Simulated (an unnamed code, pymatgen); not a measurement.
# From a powder pattern to the unit cell

A single-phase powder gives the lines below with neutrons of λ = 1.909 Å. It contains Se, Cr and K.

Simulated with pymatgen: kinematic powder neutron diffraction, constant wavelength, bound coherent scattering lengths of natural elements, Lorentz factor 1/(sin² θ cos θ), nuclear scattering alone; no thermal factor. Listed are lines of intensity 1 or more between 5° and 70°.

```
2θ (°)    d (Å)      I
 8.432  12.9838    8.8
16.910   6.4919   21.6
33.761   3.2871   15.1
34.202   3.2459    3.1
34.860   3.1865   38.0
37.989   2.9326   44.6
42.771   2.6177  100.0
43.132   2.5968   17.1
48.821   2.3096   25.4
52.347   2.1640    1.8
55.866   2.0376   56.0
60.391   1.8978   85.0
61.101   1.8778    1.3
63.202   1.8216   11.8
63.753   1.8075   15.9
```

**Task.** Index the lines, give the cell and say what the absences tell of the space group.

The lines index on hexagonal axes, where 1/d² = 4(h² + hk + k²)/(3a²) + l²/c². Least squares over the listed lines gives 4/(3a²) = 0.092551 and 1/c² = 0.005932 Å⁻².

| 2θ (°) | 1/d² obs | hkl | 1/d² calc |
| --- | --- | --- | --- |
| 8.432 | 0.00593 | 001 | 0.00593 |
| 16.910 | 0.02373 | 002 | 0.02373 |
| 33.761 | 0.09255 | 100 | 0.09255 |
| 34.202 | 0.09491 | 004 | 0.09491 |
| 34.860 | 0.09848 | 101 | 0.09848 |
| 37.989 | 0.11628 | 102 | 0.11628 |
| 42.771 | 0.14594 | 103 | 0.14594 |
| 43.132 | 0.14830 | 005 | 0.14830 |
| 48.821 | 0.18746 | 104 | 0.18746 |
| 52.347 | 0.21355 | 006 | 0.21355 |
| 55.866 | 0.24085 | 105 | 0.24085 |
| 60.391 | 0.27765 | 110 | 0.27765 |
| 61.101 | 0.28359 | 111 | 0.28358 |
| 63.202 | 0.30138 | 112 | 0.30138 |
| 63.753 | 0.30610 | 106 | 0.30610 |

Cell: a = 3.7956 Å, c = 12.9837 Å; volume 162.0 Å³.

In the true structure no condition holds for general hkl: the lattice is primitive. The space group sets no further condition on zones or rows. Absences alone leave P3, P-3, P312, P321, P3m1, P31m, P-31m, P-3m1, P6, P-6, P6/m, P622, P6mm, P-6m2, P-62m and P6/mmm; intensities must choose among them.

The lines alone don't give the cell's content. In the model, 1 formula unit of KCr2Se4 fills the cell, 23.1 Å³ a site, density 4.70 g/cm³.

The structure behind the pattern is KCr₂Se₄ in P-6m2 (no. 187):

```csv
site,atom,x,y,z
2g,Se,0,0,0.3849
2i,Se,2/3,1/3,0.1851
2h,Cr,1/3,2/3,0.2896
1a,K,0,0,0
```

The structure is made up (other elements in a known structure type) and was relaxed with DFT (PBE) in that symmetry; it need not be stable.

Wall times of the underlying runs (KCr2Se4), all on 4 threads of Arm Neoverse V2, shared host:

| program | run | level | atoms | k-mesh | cutoff | wall time |
| --- | --- | --- | --- | --- | --- | --- |
| pymatgen | neutron powder pattern | – | – | – | – | 1.1 s |
| unnamed code | cell relaxation | PBE, spin-polarised | 7 | 8×8×2 | 420 eV | 2.9 min |

[Logs are printed without paths, hosts, clocks, repeated set-up lines and the standing remarks that a program may print on its own settings, such as how far it seeks lower states.]

[A formula made up here can match a known compound.]
